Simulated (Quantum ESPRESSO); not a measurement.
# ZnH2 (invented, CdI2 type): deformation potentials from strained cells

What does a small strain do to the gap and valleys of ZnH2 (invented, CdI2 type)? The cell was relaxed beforehand at this level; its volume lies 35.0 % under that of the starting entry.

Calculated with Quantum ESPRESSO 7.5; DFT PBEsol, scalar-relativistic, plane waves, GBRV ultrasoft pseudopotentials.

This is a report of a sequence of runs, with most program output left out.

### Step 1. The structure

The structure is trigonal, space group P-3m1 (No. 164). Conventional cell: a = 2.739 Å, b = 2.739 Å, c = 4.262 Å, α = 90.00°, β = 90.00°, γ = 120.00°. Zn has 6 H at 1.86 Å nearest. Nearest to H lie 3 Zn at 1.86 Å. Farther neighbours are not listed.

### Step 2. Ground state

The self-consistent density of the unstrained cell, on which its band runs build.

Input file scf.in:

```
 &control
    calculation='scf',
    prefix='x',
    outdir='./tmp',
    pseudo_dir='./pseudo',
    tprnfor=.true.,
    tstress=.true.,
 /
 &system
    ibrav=0,
    nat=3,
    ntyp=2,
    ecutwfc=45.0,
    ecutrho=270.0,
    occupations='fixed',
    nbnd=13,
 /
 &electrons
    conv_thr=1.0d-12,
    mixing_beta=0.7,
    electron_maxstep=100,
 /
ATOMIC_SPECIES
 Zn     65.3800  Zn.upf
 H       1.0080  H.upf
CELL_PARAMETERS angstrom
     2.738822204    0.000000000    0.000000000
    -1.369411102    2.371889605    0.000000000
     0.000000000    0.000000000    4.262202434
ATOMIC_POSITIONS crystal
 Zn     0.000000000   0.000000000   0.000000000
 H      0.333333333   0.666666667   0.231082425
 H      0.666666667   0.333333333   0.768917575
K_POINTS automatic
 9 9 6 0 0 0
```

The run is started by

```
OMP_NUM_THREADS=1 mpirun -n 4 pw.x -nk 4 -in scf.in > scf.out
```

Elapsed: 4.8 s, on 4 MPI ranks of Arm Neoverse V1, shared host; peak memory 0.08 GiB; 19 s of CPU time.

This step gave:

```yaml
free_energy: -6305.9924 eV
energy_per_atom: -2101.9975 eV
volume_per_atom: 9.229 Å³
pressure: -0.3563 GPa
gap_on_the_ground_state_mesh: 1.725 eV
```

At this level the gap is 1.72 eV on the k-mesh of the self-consistent run, which can miss the band edges.

### Step 3. Effective masses

The curvature is taken from levels at small steps around each extremum, in 13 directions and at two step lengths.

Input file bands.in:

```
 &control
  verbosity = 'high'
    calculation='bands',
    prefix='x',
    outdir='./tmp',
    pseudo_dir='./pseudo',
 /
 &system
  nbnd = 20
    ibrav=0,
    nat=3,
    ntyp=2,
    ecutwfc=45.0,
    ecutrho=270.0,
    occupations='fixed',
 /
 &electrons
  diago_full_acc = .true.
  diago_thr_init = 1.0d-9
    conv_thr=1.0d-12,
    mixing_beta=0.7,
    electron_maxstep=100,
 /
ATOMIC_SPECIES
 Zn     65.3800  Zn.upf
 H       1.0080  H.upf
CELL_PARAMETERS angstrom
     2.738822204    0.000000000    0.000000000
    -1.369411102    2.371889605    0.000000000
     0.000000000    0.000000000    4.262202434
ATOMIC_POSITIONS crystal
 Zn     0.000000000   0.000000000   0.000000000
 H      0.333333333   0.666666667   0.231082425
 H      0.666666667   0.333333333   0.768917575
K_POINTS crystal
 159
   0.333333333  0.333333333  0.000000000 1
   0.350769217  0.324615392  0.000000000 1
   0.333333333  0.348433252  0.000000000 1
   0.333333333  0.333333333  0.027134023 1
   0.345662365  0.337846072  0.000000000 1
   0.345662365  0.316491563  0.000000000 1
   0.345662365  0.327168818  0.019186652 1
   0.345662365  0.327168818 -0.019186652 1
      [... 151 more points cut here ...]
```

The run is started by

```
OMP_NUM_THREADS=1 mpirun -n 4 pw.x -nk 4 -in bands.in > bands.out
```

The job ended after 5 s (4 MPI ranks; peak memory 0.08 GiB).

Numbers from this step:

| Quantity | Value |
| --- | --- |
| gap | 1.686 eV |
| least direct gap at the extrema | 3.163 eV |

Principal masses from central differences at 0.008 and 0.03 1/Å; none where several bands meet, where no mass tensor could be fitted or where the gap at the point is too small for a parabola; 0.04 and 0.08 1/Å away from Γ, extrapolated to zero step, since the plane-wave count jumps with k. Band extrema:

```tsv
band	point	k1	k2	k3	valleys in the zone	degeneracy	E - E_VBM (eV)	direct gap there (eV)	m1 (m_e)	m2 (m_e)	m3 (m_e)	DOS mass of one valley (m_e)	conductivity mass (m_e)	non-parabolicity (1/eV)
conduction	K	0.3333	0.3333	0	2	1	1.686	3.374	0.214	0.214	1.54	0.414	0.301	-
conduction	(0,0.44,-0.42)	0	0.4405	-0.418	6	1	2.258	3.163	0.132	0.758	1.11	0.481	0.306	-
valence	Γ-K 0.70	0.2348	0.2348	0	6	1	0	3.985	0.32	0.569	1.14	0.593	0.521	-
```

The refined gap is 1.686 eV, 39 meV under the value on the ground-state mesh, which misses an extremum.

### Step 4. Ground state of the strained cell: uniform, +1 %

Uniform scaling of the cell gives the volume potentials and the stiffness against it.

The cell differs from the one that the last finished run ended in (a 2.739 → 2.766 Å, b 2.739 → 2.766 Å, c 4.262 → 4.305 Å).

Input file relax.in:

```
 &control
    calculation='relax',
    prefix='x',
    outdir='./tmp',
    pseudo_dir='./pseudo',
    tprnfor=.true.,
    tstress=.true.,
    forc_conv_thr=1.5d-04,
    etot_conv_thr=1.0d-06,
    nstep=40,
 /
 &system
    ibrav=0,
    nat=3,
    ntyp=2,
    ecutwfc=45.0,
    ecutrho=270.0,
    occupations='fixed',
    nbnd=13,
 /
 &electrons
    conv_thr=1.0d-10,
    mixing_beta=0.7,
    electron_maxstep=100,
 /
 &ions
 /
ATOMIC_SPECIES
 Zn     65.3800  Zn.upf
 H       1.0080  H.upf
CELL_PARAMETERS angstrom
     2.766210426    0.000000000    0.000000000
    -1.383105213    2.395608501    0.000000000
     0.000000000    0.000000000    4.304824458
ATOMIC_POSITIONS crystal
 Zn     0.000000000   0.000000000   0.000000000
 H      0.333333333   0.666666667   0.231082425
 H      0.666666667   0.333333333   0.768917575
K_POINTS automatic
 9 9 4 0 0 0
```

The run is started by

```
OMP_NUM_THREADS=1 mpirun -n 4 pw.x -nk 4 -in relax.in > relax.out
```

Wall time 14 s (4 MPI ranks); peak memory 0.15 GiB; 55 s of CPU time.

The steps of the relaxation:

```tsv
step	energy less that of the first step (eV)	largest force (eV/Å)
1	0.0000	0.1050
2	-0.0004	0.0951
3	-0.0009	0.0841
4	-0.0014	0.0677
5	-0.0020	0.0428
6	-0.0024	0.0054
7	-0.0024	0.0000
```

The atoms that moved most (Å):

```tsv
atom	dx	dy	dz	length
H3	0.000	0.000	0.023	0.023
H2	0.000	0.000	-0.023	0.023
```

The relaxed structure:

```cif
data_structure
_symmetry_space_group_name_H-M 'P 1'
_symmetry_Int_Tables_number 1
_cell_length_a 2.7662
_cell_length_b 2.7662
_cell_length_c 4.3048
_cell_angle_alpha 90.000
_cell_angle_beta 90.000
_cell_angle_gamma 120.000
_cell_volume 28.53
loop_
_atom_site_label
_atom_site_type_symbol
_atom_site_fract_x
_atom_site_fract_y
_atom_site_fract_z
_atom_site_occupancy
Zn1 Zn 0.00000 0.00000 0.00000 1
H2 H 0.33333 0.66667 0.22583 1
H3 H 0.66667 0.33333 0.77417 1
```

A gap read on the k-mesh alone can miss the band edges.

The relaxation ends 0.8 meV an atom lower, with a largest force of 2.1e-5 eV/Å.

### Step 5. Strained cell: uniform, +1 %

The levels at the band extrema in this cell.

Input file bands.in:

```
 &control
  verbosity = 'high'
    calculation='bands',
    prefix='x',
    outdir='./tmp',
    pseudo_dir='./pseudo',
 /
 &system
  nbnd = 17
    ibrav=0,
    nat=3,
    ntyp=2,
    ecutwfc=45.0,
    ecutrho=270.0,
    occupations='fixed',
 /
 &electrons
  diago_full_acc = .true.
  diago_thr_init = 1.0d-9
    conv_thr=1.0d-10,
    mixing_beta=0.7,
    electron_maxstep=100,
 /
 ATOMIC_SPECIES
 Zn     65.3800  Zn.upf
 H       1.0080  H.upf
CELL_PARAMETERS angstrom
     2.766210426    0.000000000    0.000000000
    -1.383105213    2.395608501    0.000000000
     0.000000000    0.000000000    4.304824458
ATOMIC_POSITIONS crystal
 Zn     0.000000000   0.000000000   0.000000000
 H      0.333333333   0.666666667   0.225825221
 H      0.666666667   0.333333333   0.774174779
K_POINTS crystal
 7
   0.333333333  0.333333333  0.000000000 1
  -0.440545954  0.440545954  0.418046812 1
   0.000000000 -0.440545954  0.418046812 1
  -0.440545954  0.000000000 -0.418046812 1
  -0.469560275  0.234780138  0.000000000 1
  -0.234780138 -0.234780138  0.000000000 1
  -0.234780138  0.469560275  0.000000000 1
```

The run is started by

```
OMP_NUM_THREADS=1 mpirun -n 4 pw.x -nk 4 -in bands.in > bands.out
```

Elapsed: 1 s, on 4 MPI ranks; peak memory 0.15 GiB; 3.9 s of CPU time.

From the highest filled level of the list; bands 1 to 11 are filled. Levels at the listed points:

```tsv
k1	k2	k3	band 9 (eV)	band 10 (eV)	band 11 (eV)	band 12 (eV)	band 13 (eV)	band 14 (eV)
0.3333	0.3333	0	-6.228	-1.672	-1.672	1.623	7.529	7.529
-0.4405	0.4405	0.418	-5.946	-4.691	-0.8968	2.306	4.255	11.12
0	-0.4405	0.418	-5.946	-4.691	-0.8968	2.306	4.255	11.12
-0.4405	0	-0.418	-5.946	-4.691	-0.8968	2.306	4.255	11.12
-0.4696	0.2348	0	-6.213	-4.834	0	3.883	5.526	7.549
-0.2348	-0.2348	0	-6.213	-4.834	0	3.883	5.526	7.549
-0.2348	0.4696	0	-6.213	-4.834	0	3.883	5.526	7.549
```

### Step 6. Ground state of the strained cell: uniform, -1 %

The opposite sign, so that central differences cancel the even orders.

The cell differs from the one that the last finished run ended in (a 2.766 → 2.711 Å, b 2.766 → 2.711 Å, c 4.305 → 4.220 Å).

Edit relax.in of step 4 so:

```diff
@@ -31,5 +31,5 @@
 CELL_PARAMETERS angstrom
-     2.766210426    0.000000000    0.000000000
-    -1.383105213    2.395608501    0.000000000
-     0.000000000    0.000000000    4.304824458
+     2.711433982    0.000000000    0.000000000
+    -1.355716991    2.348170709    0.000000000
+     0.000000000    0.000000000    4.219580410
 ATOMIC_POSITIONS crystal
```

The run is started by

```
OMP_NUM_THREADS=1 mpirun -n 4 pw.x -nk 4 -in relax.in > relax.out
```

Run time: 13 s. Hardware: 4 MPI ranks; peak memory 0.15 GiB; 51 s of CPU time.

Step by step:

```tsv
step	energy less that of the first step (eV)	largest force (eV/Å)
1	0.0000	0.1121
2	-0.0005	0.1004
3	-0.0010	0.0876
4	-0.0016	0.0685
5	-0.0022	0.0400
6	-0.0025	0.0003
7	-0.0025	0.0000
```

The atoms that moved most (Å):

```tsv
atom	dx	dy	dz	length
H3	0.000	0.000	-0.022	0.022
H2	0.000	0.000	0.022	0.022
```

The relaxed structure:

```
Zn H
1.0
     2.71143    0.00000    0.00000
    -1.35572    2.34817    0.00000
     0.00000    0.00000    4.21958
Zn H
1 2
Direct
  0.00000 0.00000 0.00000
  0.33333 0.66667 0.23639
  0.66667 0.33333 0.76361
```

From the first step to the last the energy fell by 0.003 eV, and the largest move was 0.022 Å (H3 and 1 other atom alike).

### Step 7. Strained cell: uniform, -1 %

Edit bands.in of step 5 so:

```diff
@@ -27,9 +27,9 @@
 CELL_PARAMETERS angstrom
-     2.766210426    0.000000000    0.000000000
-    -1.383105213    2.395608501    0.000000000
-     0.000000000    0.000000000    4.304824458
+     2.711433982    0.000000000    0.000000000
+    -1.355716991    2.348170709    0.000000000
+     0.000000000    0.000000000    4.219580410
 ATOMIC_POSITIONS crystal
  Zn     0.000000000   0.000000000   0.000000000
- H      0.333333333   0.666666667   0.225825221
- H      0.666666667   0.333333333   0.774174779
+ H      0.333333333   0.666666667   0.236391041
+ H      0.666666667   0.333333333   0.763608959
 K_POINTS crystal
```

The run is started by

```
OMP_NUM_THREADS=1 mpirun -n 4 pw.x -nk 4 -in bands.in > bands.out
```

It took 1 s on 4 MPI ranks; peak memory 0.15 GiB; 3.8 s of CPU time.

From the highest filled level of the list; bands 1 to 11 are filled. Levels at the listed points:

```tsv
k1	k2	k3	band 9 (eV)	band 10 (eV)	band 11 (eV)	band 12 (eV)	band 13 (eV)	band 14 (eV)
0.3333	0.3333	0	-6.366	-1.707	-1.707	1.747	7.545	7.545
-0.4405	0.4405	0.418	-6.05	-4.831	-0.9183	2.21	4.126	11.57
0	-0.4405	0.418	-6.05	-4.831	-0.9183	2.21	4.126	11.57
-0.4405	0	-0.418	-6.05	-4.831	-0.9183	2.21	4.126	11.57
-0.4696	0.2348	0	-6.364	-4.968	0	4.087	5.588	7.352
-0.2348	-0.2348	0	-6.364	-4.968	0	4.087	5.588	7.352
-0.2348	0.4696	0	-6.364	-4.968	0	4.087	5.588	7.352
```

### Step 8. Ground state of the strained cell: along x, +1 %

A stretch along x gives the potentials and stresses for that axis.

The cell differs from the one that the last finished run ended in (a 2.711 → 2.766 Å, b 2.711 → 2.746 Å, c 4.220 → 4.262 Å, γ 120.0 → 120.2°).

Edit relax.in of step 6 so:

```diff
@@ -31,5 +31,5 @@
 CELL_PARAMETERS angstrom
-     2.711433982    0.000000000    0.000000000
-    -1.355716991    2.348170709    0.000000000
-     0.000000000    0.000000000    4.219580410
+     2.766210426    0.000000000    0.000000000
+    -1.383105213    2.371889605    0.000000000
+     0.000000000    0.000000000    4.262202434
 ATOMIC_POSITIONS crystal
```

The run is started by

```
OMP_NUM_THREADS=1 mpirun -n 4 pw.x -nk 4 -in relax.in > relax.out
```

The job ended after 24 s (4 MPI ranks; peak memory 0.15 GiB; 96 s of CPU time).

Step by step:

```tsv
step	energy less that of the first step (eV)	largest force (eV/Å)
1	0.0000	0.0324
2	0.0000	0.0293
3	-0.0001	0.0258
4	-0.0001	0.0207
5	-0.0002	0.0129
6	-0.0002	0.0017
7	-0.0002	0.0010
```

Final coordinates:

```cif
data_structure
_symmetry_space_group_name_H-M 'P 1'
_symmetry_Int_Tables_number 1
_cell_length_a 2.7662
_cell_length_b 2.7457
_cell_length_c 4.2622
_cell_angle_alpha 90.000
_cell_angle_beta 90.000
_cell_angle_gamma 120.247
_cell_volume 27.96
loop_
_atom_site_label
_atom_site_type_symbol
_atom_site_fract_x
_atom_site_fract_y
_atom_site_fract_z
_atom_site_occupancy
Zn1 Zn 0.00000 0.00000 0.00000 1
H2 H 0.33294 0.66589 0.22952 1
H3 H 0.66706 0.33411 0.77048 1
```

First to last step the energy falls by 0.000 eV; the largest move, 0.007 Å, is that of H3 and 1 other atom alike.

### Step 9. Strained cell: along x, +1 %

Edit bands.in of step 7 so:

```diff
@@ -27,9 +27,9 @@
 CELL_PARAMETERS angstrom
-     2.711433982    0.000000000    0.000000000
-    -1.355716991    2.348170709    0.000000000
-     0.000000000    0.000000000    4.219580410
+     2.766210426    0.000000000    0.000000000
+    -1.383105213    2.371889605    0.000000000
+     0.000000000    0.000000000    4.262202434
 ATOMIC_POSITIONS crystal
  Zn     0.000000000   0.000000000   0.000000000
- H      0.333333333   0.666666667   0.236391041
- H      0.666666667   0.333333333   0.763608959
+ H      0.332943276   0.665886554   0.229522739
+ H      0.667056724   0.334113446   0.770477261
 K_POINTS crystal
```

The run is started by

```
OMP_NUM_THREADS=1 mpirun -n 4 pw.x -nk 4 -in bands.in > bands.out
```

Run time: 1 s. Hardware: 4 MPI ranks; peak memory 0.15 GiB.

From the highest filled level of the list; bands 1 to 11 are filled. Levels at the listed points:

```tsv
k1	k2	k3	band 9 (eV)	band 10 (eV)	band 11 (eV)	band 12 (eV)	band 13 (eV)	band 14 (eV)
0.3333	0.3333	0	-6.287	-1.718	-1.709	1.619	7.52	7.551
-0.4405	0.4405	0.418	-5.998	-4.765	-0.9647	2.216	4.151	11.31
0	-0.4405	0.418	-5.992	-4.711	-0.8468	2.302	4.245	11.02
-0.4405	0	-0.418	-5.998	-4.765	-0.9647	2.216	4.151	11.31
-0.4696	0.2348	0	-6.279	-4.917	-0.0523	3.925	5.516	7.467
-0.2348	-0.2348	0	-6.274	-4.89	0	3.885	5.544	7.508
-0.2348	0.4696	0	-6.274	-4.89	0	3.885	5.544	7.508
```

### Step 10. Ground state of the strained cell: along x, -1 %

The cell differs from the one that the last finished run ended in (a 2.766 → 2.711 Å, b 2.746 → 2.732 Å, γ 120.2 → 119.8°).

Edit relax.in of step 8 so:

```diff
@@ -31,4 +31,4 @@
 CELL_PARAMETERS angstrom
-     2.766210426    0.000000000    0.000000000
-    -1.383105213    2.371889605    0.000000000
+     2.711433982    0.000000000    0.000000000
+    -1.355716991    2.371889605    0.000000000
      0.000000000    0.000000000    4.262202434
```

The run is started by

```
OMP_NUM_THREADS=1 mpirun -n 4 pw.x -nk 4 -in relax.in > relax.out
```

It took 23 s on 4 MPI ranks; peak memory 0.15 GiB.

Step by step:

```tsv
step	energy less that of the first step (eV)	largest force (eV/Å)
1	0.0000	0.0321
2	0.0000	0.0289
3	-0.0001	0.0254
4	-0.0001	0.0202
5	-0.0002	0.0123
6	-0.0002	0.0016
7	-0.0002	0.0014
```

Final coordinates:

```
Zn H
1.0
     2.71143    0.00000    0.00000
    -1.35572    2.37189    0.00000
     0.00000    0.00000    4.26220
Zn H
1 2
Cartesian
  0.0000 0.0000 0.0000
  0.0000 1.5828 0.9914
  1.3557 0.7891 3.2708
```

First to last step the energy falls by 0.000 eV; the largest move, 0.007 Å, is that of H2 and 1 other atom alike.

### Step 11. Strained cell: along x, -1 %

Edit bands.in of step 9 so:

```diff
@@ -27,4 +27,4 @@
 CELL_PARAMETERS angstrom
-     2.766210426    0.000000000    0.000000000
-    -1.383105213    2.371889605    0.000000000
+     2.711433982    0.000000000    0.000000000
+    -1.355716991    2.371889605    0.000000000
      0.000000000    0.000000000    4.262202434
@@ -32,4 +32,4 @@
  Zn     0.000000000   0.000000000   0.000000000
- H      0.332943276   0.665886554   0.229522739
- H      0.667056724   0.334113446   0.770477261
+ H      0.333665120   0.667330240   0.232608534
+ H      0.666334880   0.332669760   0.767391466
 K_POINTS crystal
```

The run is started by

```
OMP_NUM_THREADS=1 mpirun -n 4 pw.x -nk 4 -in bands.in > bands.out
```

Wall time 1 s (4 MPI ranks); peak memory 0.15 GiB.

From the highest filled level of the list; bands 1 to 11 are filled. Levels at the listed points:

```tsv
k1	k2	k3	band 9 (eV)	band 10 (eV)	band 11 (eV)	band 12 (eV)	band 13 (eV)	band 14 (eV)
0.3333	0.3333	0	-6.354	-1.72	-1.713	1.706	7.466	7.495
-0.4405	0.4405	0.418	-6.047	-4.807	-0.8973	2.251	4.182	11.32
0	-0.4405	0.418	-6.053	-4.864	-1.015	2.159	4.084	11.63
-0.4405	0	-0.418	-6.047	-4.807	-0.8973	2.251	4.182	11.32
-0.4696	0.2348	0	-6.344	-4.933	0	3.997	5.547	7.387
-0.2348	-0.2348	0	-6.35	-4.961	-0.0551	4.032	5.524	7.346
-0.2348	0.4696	0	-6.35	-4.961	-0.0551	4.032	5.524	7.346
```

### Step 12. Ground state of the strained cell: along z, +1 %

A stretch along z gives the potentials and stresses for that axis.

The cell differs from the one that the last finished run ended in (a 2.711 → 2.739 Å, b 2.732 → 2.739 Å, c 4.262 → 4.305 Å, γ 119.8 → 120.0°).

Edit relax.in of step 10 so:

```diff
@@ -31,5 +31,5 @@
 CELL_PARAMETERS angstrom
-     2.711433982    0.000000000    0.000000000
-    -1.355716991    2.371889605    0.000000000
-     0.000000000    0.000000000    4.262202434
+     2.738822204    0.000000000    0.000000000
+    -1.369411102    2.371889605    0.000000000
+     0.000000000    0.000000000    4.304824458
 ATOMIC_POSITIONS crystal
```

The run is started by

```
OMP_NUM_THREADS=1 mpirun -n 4 pw.x -nk 4 -in relax.in > relax.out
```

Elapsed: 13 s, on 4 MPI ranks; peak memory 0.15 GiB.

### Step 13. Strained cell: along z, +1 %

Edit bands.in of step 11 so:

```diff
@@ -27,9 +27,9 @@
 CELL_PARAMETERS angstrom
-     2.711433982    0.000000000    0.000000000
-    -1.355716991    2.371889605    0.000000000
-     0.000000000    0.000000000    4.262202434
+     2.738822204    0.000000000    0.000000000
+    -1.369411102    2.371889605    0.000000000
+     0.000000000    0.000000000    4.304824458
 ATOMIC_POSITIONS crystal
  Zn     0.000000000   0.000000000   0.000000000
- H      0.333665120   0.667330240   0.232608534
- H      0.666334880   0.332669760   0.767391466
+ H      0.333333333   0.666666667   0.228832795
+ H      0.666666667   0.333333333   0.771167205
 K_POINTS crystal
```

The run is started by

```
OMP_NUM_THREADS=1 mpirun -n 4 pw.x -nk 4 -in bands.in > bands.out
```

Elapsed: 1 s, on 4 MPI ranks; peak memory 0.15 GiB.

From the highest filled level of the list; bands 1 to 11 are filled. Levels at the listed points:

```tsv
k1	k2	k3	band 9 (eV)	band 10 (eV)	band 11 (eV)	band 12 (eV)	band 13 (eV)	band 14 (eV)
0.3333	0.3333	0	-6.273	-1.655	-1.655	1.73	7.494	7.494
-0.4405	0.4405	0.418	-5.977	-4.75	-0.886	2.301	4.243	11.35
0	-0.4405	0.418	-5.977	-4.75	-0.886	2.301	4.243	11.35
-0.4405	0	-0.418	-5.977	-4.75	-0.886	2.301	4.243	11.35
-0.4696	0.2348	0	-6.263	-4.866	0	4.024	5.543	7.44
-0.2348	-0.2348	0	-6.263	-4.866	0	4.024	5.543	7.44
-0.2348	0.4696	0	-6.263	-4.866	0	4.024	5.543	7.44
```

[end of part 1 of 2]

[Launcher and loader lines and one remark on files are left out of these logs.]

[Logs are printed without paths, hosts, clocks, repeated set-up lines and the standing remarks that a program may print on its own settings, such as how far it seeks lower states.]

[Hosts, paths, dates, database ids (printed as entryN), source tags and the programs' standing remarks are cut or masked in the printed files.]
